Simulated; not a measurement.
# Changed inputs in constrained RPA: PtF2 (1T sheet)

What does U in PtF2 (1T sheet) depend on besides the window?

Program: an electronic-structure code. Level of theory: constrained RPA on PBEsol, plane waves, PAW. Results are calculated unless marked as measured.

Most raw output is cut from this account.

## 1. The starting structure

The cell holds 3 atoms: 1 Pt and 2 F. Cell: a = 3.574 Å, b = 3.574 Å, c = 29.052 Å, α = 90.0°, β = 90.0°, γ = 120.0°. Vacuum lies along c.

The structure was relaxed with PBEsol. The structure was generated from a model, not taken from a measurement. The runs that relaxed it are not among those shown. The program's search for lower electronic states was switched off, so nothing shows that the state found is the lowest. Spin-orbit coupling is left out unless a step names it. The default PAW set here is soft_2. Its files were made with PBE. The Coulomb interaction is cut off across the vacuum.

## 2. Base: Pt eg, bands v1 to c1, 6×6×1 mesh, medium accuracy

Constrained RPA screens the interaction with every transition except those inside the target bands, which a later many-body model would treat itself.

input.yaml

```yaml
crystal:
  lattice:
    - [0.0, 2.52714555, 2.52714555]
    - [2.52714555, -2.52714555, 0.0]
    - [16.77315334, 16.77315334, -16.77315334]
  atoms:
    - { symbol: Pt, position: [0.0, 0.0, 0.3205632404] }
    - { symbol: F, position: [0.3333333333, 0.6666666667, 0.3450912106] }
    - { symbol: F, position: [0.6666666667, 0.3333333333, 0.2960352702] }
  periodic: [true, true, false]
kpoints:
  mp_grid: { grid: [12, 12, 1] }
hamiltonian:
  xc: pbesol
scf:
  occupations: { method: gaussian, width: 0.08 }
  n_extra_bands: 19
  max_iter: 150
  lower_state_search: "off"
output:
  crpa:
    kmesh: [6, 6, 1]
    target_bands: [v1, c1]
    projections: [{ species: Pt, l: d, shell: 5, orbitals: [dz2, dx2-y2] }]
  local_orbitals:
    kmesh: [12, 12, 1]
    orbitals: [{ species: Pt, l: d, shell: 5, orbitals: [dz2, dx2-y2] }]
    window: { bands: [v1, c1] }
    seedname: lo
```

Command:

```bash
$ dft run input.yaml --threads 4 --pin off --max-ram 14745MiB --backend cpu --events-out ev --progress --plain --runs-dir out
```

The job ended after 71 s (4 threads of Arm Neoverse V2, shared host; peak memory 1.6 GiB; 4.5 min of CPU time).

This step gave:

```
U                                                 : 4.545 eV
U prime (inter-orbital)                           : 3.886 eV
J                                                 : 0.3291 eV
bare V                                            : 12.32 eV
bare J                                            : 0.5341 eV
stated bound on U                                 : 0.01007 eV
U over bare V                                     : 0.3688
electrons in the window                           : 2.000
head of the constrained inverse dielectric matrix : 0.7884
least eigenvalue of the projection's overlap      : 0.2786
target functions                                  : 2
bands in the sums                                 : 34
r.m.s. miss of the model bands                    : 2.55e-4 eV
width of the target bands                         : 1.961 eV
weight of the projected orbitals in the window    : 0.7238
```

On the Pt eg shell, screening brings the on-site interaction from 12.3 eV down to U = 4.54 eV.

## 3. Changed: 9×9×1 mesh

Changes to input.yaml since step 2:

```diff
@@ -21,9 +21,4 @@
   crpa:
-    kmesh: [6, 6, 1]
+    kmesh: [9, 9, 1]
     target_bands: [v1, c1]
     projections: [{ species: Pt, l: d, shell: 5, orbitals: [dz2, dx2-y2] }]
-  local_orbitals:
-    kmesh: [12, 12, 1]
-    orbitals: [{ species: Pt, l: d, shell: 5, orbitals: [dz2, dx2-y2] }]
-    window: { bands: [v1, c1] }
-    seedname: lo
```

Elapsed: 3.3 min, on 4 threads; peak memory 1.8 GiB.

Numbers from this step:

```
U                                                 : 4.540 eV
U prime (inter-orbital)                           : 3.884 eV
J                                                 : 0.3276 eV
bare V                                            : 12.27 eV
bare J                                            : 0.5322 eV
stated bound on U                                 : 0.008860 eV
U over bare V                                     : 0.3698
electrons in the window                           : 2.000
head of the constrained inverse dielectric matrix : 0.8084
least eigenvalue of the projection's overlap      : 0.3336
target functions                                  : 2
bands in the sums                                 : 34
width of the target bands                         : 1.961 eV
weight of the projected orbitals in the window    : 0.7238
```

On the Pt eg shell, screening brings the on-site interaction from 12.3 eV down to U = 4.54 eV.

## 4. Changed: 3×3×1 mesh

Changes to input.yaml since step 3:

```diff
@@ -21,3 +21,3 @@
   crpa:
-    kmesh: [9, 9, 1]
+    kmesh: [3, 3, 1]
     target_bands: [v1, c1]
```

The job ended after 21 s (4 threads; peak memory 1.5 GiB).

Numbers from this step:

* U: 4.694 eV
* U prime (inter-orbital): 4.018 eV
* J: 0.3378 eV
* bare V: 12.58 eV
* bare J: 0.5498 eV
* stated bound on U: 0.01293 eV
* U over bare V: 0.3730
* electrons in the window: 2.000
* head of the constrained inverse dielectric matrix: 0.7692
* least eigenvalue of the projection's overlap: 0.5362
* target functions: 2
* bands in the sums: 34
* width of the target bands: 1.961 eV
* weight of the projected orbitals in the window: 0.7238

On the Pt eg shell, screening brings the on-site interaction from 12.6 eV down to U = 4.69 eV.

## 5. Changed: accuracy high

Changes to input.yaml since step 4:

```diff
@@ -21,4 +21,5 @@
   crpa:
-    kmesh: [3, 3, 1]
+    kmesh: [6, 6, 1]
     target_bands: [v1, c1]
     projections: [{ species: Pt, l: d, shell: 5, orbitals: [dz2, dx2-y2] }]
+    accuracy: high
```

Run time: 86 s. Hardware: 4 threads; peak memory 1.7 GiB.

This step gave:

* U: 4.545 eV
* U prime (inter-orbital): 3.887 eV
* J: 0.3292 eV
* bare V: 12.32 eV
* bare J: 0.5341 eV
* stated bound on U: 0.001300 eV
* U over bare V: 0.3688
* electrons in the window: 2.000
* head of the constrained inverse dielectric matrix: 0.7884
* least eigenvalue of the projection's overlap: 0.2786
* target functions: 2
* bands in the sums: 34
* width of the target bands: 1.961 eV
* weight of the projected orbitals in the window: 0.7238

On the Pt eg shell, screening brings the on-site interaction from 12.3 eV down to U = 4.54 eV.

## 6. Changed: accuracy low

Changes to input.yaml since step 5:

```diff
@@ -24,2 +24,2 @@
     projections: [{ species: Pt, l: d, shell: 5, orbitals: [dz2, dx2-y2] }]
-    accuracy: high
+    accuracy: low
```

The job ended after 48 s (4 threads; peak memory 1.6 GiB).

This step gave:

| Item | Value |
| --- | --- |
| U | 4.541 eV |
| U prime (inter-orbital) | 3.883 eV |
| J | 0.3290 eV |
| bare V | 12.32 eV |
| bare J | 0.5341 eV |
| stated bound on U | 0.1090 eV |
| U over bare V | 0.3684 |
| electrons in the window | 2.000 |
| head of the constrained inverse dielectric matrix | 0.7884 |
| least eigenvalue of the projection's overlap | 0.2786 |
| target functions | 2 |
| bands in the sums | 34 |
| width of the target bands | 1.961 eV |
| weight of the projected orbitals in the window | 0.7238 |

On the Pt eg shell, screening brings the on-site interaction from 12.3 eV down to U = 4.54 eV.

## 7. Changed: spin-orbit coupling, which the program doesn't serve

This step: constrained RPA on PBEsol with spin-orbit coupling, plane waves, PAW.

Changes to input.yaml since step 6:

```diff
@@ -19,2 +19,5 @@
   lower_state_search: "off"
+magnetization:
+  noncollinear: true
+  spin_orbit: true
 output:
@@ -24,2 +27 @@
     projections: [{ species: Pt, l: d, shell: 5, orbitals: [dz2, dx2-y2] }]
-    accuracy: low
```

Run time: 0.01 s. Hardware: 4 threads; peak memory 0.031 GiB.

The program refused the input before any cycle.

The program's message: “Error: output.crpa with magnetization.noncollinear: true — the cRPA pipeline runs scalar-band solve channels only (unpolarised or collinear) — spinor oscillator elements are not implemented; use a col …”

The fault put into this input: spin-orbit coupling, which the program doesn't serve.

## 8. Changed: strain -1.5%

This step: constrained RPA on PBEsol, plane waves, PAW.

The cell differs from the one that the last finished run ended in (a 3.574 → 3.520 Å, b 3.574 → 3.520 Å).

input.yaml, the sections that differ from step 7:

```yaml
crystal:
  lattice:
    - [0.0, 2.4892383668, 2.4892383668]
    - [2.4892383668, -2.4892383668, 0.0]
    - [16.77315334, 16.77315334, -16.77315334]
  atoms:
    - { symbol: Pt, position: [0.0, 0.0, 0.3205632404] }
    - { symbol: F, position: [0.3333333333, 0.6666666667, 0.3450912106] }
    - { symbol: F, position: [0.6666666667, 0.3333333333, 0.2960352702] }
  periodic: [true, true, false]
output:
  crpa:
    kmesh: [6, 6, 1]
    target_bands: [v1, c1]
    projections: [{ species: Pt, l: d, shell: 5, orbitals: [dz2, dx2-y2] }]
  local_orbitals:
    kmesh: [12, 12, 1]
    orbitals: [{ species: Pt, l: d, shell: 5, orbitals: [dz2, dx2-y2] }]
    window: { bands: [v1, c1] }
    seedname: lo
# kpoints, hamiltonian, scf: as in step 7
# magnetization: removed
```

The job ended after 69 s (4 threads; peak memory 1.6 GiB).

This step gave:

```
U                                                 : 4.713 eV
U prime (inter-orbital)                           : 4.036 eV
J                                                 : 0.3384 eV
bare V                                            : 12.48 eV
bare J                                            : 0.5456 eV
stated bound on U                                 : 0.01054 eV
U over bare V                                     : 0.3778
electrons in the window                           : 2.000
head of the constrained inverse dielectric matrix : 0.7919
least eigenvalue of the projection's overlap      : 0.3471
target functions                                  : 2
bands in the sums                                 : 34
r.m.s. miss of the model bands                    : 1.66e-4 eV
width of the target bands                         : 2.050 eV
weight of the projected orbitals in the window    : 0.7213
```

On the Pt eg shell, screening brings the on-site interaction from 12.5 eV down to U = 4.71 eV.

## 9. Changed: potentials

input.yaml, the sections that differ from step 8:

```yaml
crystal:
  lattice:
    - [0.0, 2.52714555, 2.52714555]
    - [2.52714555, -2.52714555, 0.0]
    - [16.77315334, 16.77315334, -16.77315334]
  atoms:
    - { symbol: Pt, position: [0.0, 0.0, 0.3205632404] }
    - { symbol: F, position: [0.3333333333, 0.6666666667, 0.3450912106] }
    - { symbol: F, position: [0.6666666667, 0.3333333333, 0.2960352702] }
  periodic: [true, true, false]
hamiltonian:
  xc: pbesol
  pseudopotentials: { kind: paw, source: dft }
output:
  crpa:
    kmesh: [6, 6, 1]
    target_bands: [v1, c1]
    projections: [{ species: Pt, l: d, shell: 5, orbitals: [dz2, dx2-y2] }]
# kpoints, scf: as in step 8
```

The job ended after 4.8 min (4 threads; peak memory 5.4 GiB; 18 min of CPU time).

Numbers from this step:

```yaml
u: 4.537 eV
u_prime_inter_orbital: 3.881 eV
j: 0.3278 eV
bare_v: 12.32 eV
bare_j: 0.5331 eV
stated_bound_on_u: 0.009668 eV
u_over_bare_v: 0.3683
electrons_in_the_window: 2.000
head_of_the_constrained_inverse_dielectric_matrix: 0.7880
least_eigenvalue_of_the_projection_s_overlap: 0.2783
target_functions: 2
bands_in_the_sums: 34
width_of_the_target_bands: 1.961 eV
weight_of_the_projected_orbitals_in_the_window: 0.7237
```

On the Pt eg shell, screening brings the on-site interaction from 12.3 eV down to U = 4.54 eV.

## 10. Side by side

Times are wall times on 4 threads of Arm Neoverse V2, shared host, good to a factor of about two.

```csv
run,bare V (eV),U (eV),J (eV),bound on U (eV),width (eV),time
target window,12.32,4.545,0.329,0.0101,1.96,71 s
9×9×1 mesh,12.27,4.540,0.328,0.0089,1.96,3.3 min
3×3×1 mesh,12.58,4.694,0.338,0.0129,1.96,21 s
accuracy high,12.32,4.545,0.329,0.0013,1.96,86 s
accuracy low,12.32,4.541,0.329,0.1090,1.96,48 s
strain -1.5%,12.48,4.713,0.338,0.0105,2.05,69 s
potentials,12.32,4.537,0.328,0.0097,1.96,4.8 min
```

## 11. Outcome

| Item | Value |
| --- | --- |
| target window | U 4.54 eV, J 0.33 eV |
| 9×9×1 mesh | U 4.54 eV, J 0.33 eV |
| 3×3×1 mesh | U 4.69 eV, J 0.34 eV |
| accuracy high | U 4.54 eV, J 0.33 eV |
| accuracy low | U 4.54 eV, J 0.33 eV |
| strain -1.5% | U 4.71 eV, J 0.34 eV |
| potentials | U 4.54 eV, J 0.33 eV |

**Reading.** 9×9×1 mesh moves U by −0.01 eV (within the solver's bounds, for the mean over orbitals) at 2.8 times the time. 3×3×1 mesh moves U by +0.15 eV at 0.30 times the time. Accuracy high moves U by +0.0003 eV (within the solver's bounds, for the mean over orbitals). Accuracy low moves U by −0.004 eV (within the solver's bounds, for the mean over orbitals). Strain -1.5% moves U by +0.17 eV. Potentials moves U by −0.01 eV (within the solver's bounds, for the mean over orbitals) at 4.0 times the time. The printed bound covers the solver alone, not the mesh. The parent state is non-magnetic and the interaction static (zero frequency); U depends on the window and the orbitals, so it belongs to this model alone. Spin-orbit coupling, which is strong for atoms this heavy, is left out.

[Paths, hosts, dates, memory and timing lines, banners, echoed tables and standing remarks are left out of the program output.]

[Logs are printed without paths, hosts, clocks, repeated set-up lines and the standing remarks that a program may print on its own settings, such as how far it seeks lower states.]

[Runs of the session that timed out or met a known fault of the program may be left out.]

[Hosts, paths, dates, database ids (printed as entryN), source tags and the programs' standing remarks are cut or masked in the printed files.]
